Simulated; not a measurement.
Records of electronic-structure calculations.

### The 2H-WS2 bilayer (2H stacking) between two gates

The cell holds 6 atoms: 4 S and 2 W. Its edges and angles: a = 3.157 Å, b = 3.157 Å, c = 49.235 Å, α = 90.0°, β = 90.0°, γ = 120.0°. Regions: layer 1: 2H-WS2, 3 atoms (2 S and 1 W); layer 2: 2H-WS2, 3 atoms (2 S and 1 W). Vacuum lies along c.

```xyz
6
Lattice="3.1567 0.0000 0.0000 -1.5784 2.7338 0.0000 0.0000 0.0000 49.2345" Properties=species:S:1:pos:R:3
S     0.0000    1.8225   20.0000
W     0.0000    0.0000   21.5766
S     0.0000    1.8225   23.1512
S     0.0000    0.0000   26.0833
W     0.0000    1.8225   27.6579
S     0.0000    0.0000   29.2345
```

```
method                                   : plane-wave DFT, PBE-D3(BJ), built-in PAW (and 2 further levels or steps)
program                                  : unnamed code
settings of one run                      : cutoff 420 eV, 30×30×1 k-mesh, Fermi-Dirac occupations, smearing width 0.02585 eV, 2 layers, stack 2H-WS2 bilayer (2H stacking), gates two, opposite, displacement field 0, distance from the layer to a gate 6 Å
cost                                     : 8 runs, 17 min in all on 4 threads of Arm Neoverse V2, shared host (the runs of this entry)
notes                                    : The program’s warnings: xc potential rough in thin density.
gap with uncharged gates                 : 1.35 eV
electrostatic distance between the gates : 11.0 Å
geometric distance between the gates     : 21.2 Å
gap at 4.34 V/nm                         : 1.23 eV
```

The gap goes from 1.35 to 1.23 eV at 4.3 V/nm. The layers screen the field: the voltage is that of a vacuum gap 10.3 Å narrower than the real distance.

[Logs are printed without paths, hosts, clocks, repeated set-up lines and the standing remarks that a program may print on its own settings, such as how far it seeks lower states.]

[Hosts, paths, dates, database ids (printed as entryN), source tags and the programs' standing remarks are cut or masked in the printed files.]

[Maps of the electrostatic potential energy from the program leave out the sawtooth potential of an applied field or a dipole correction, so their vacuum need not be flat; planar profiles and work functions include it.]
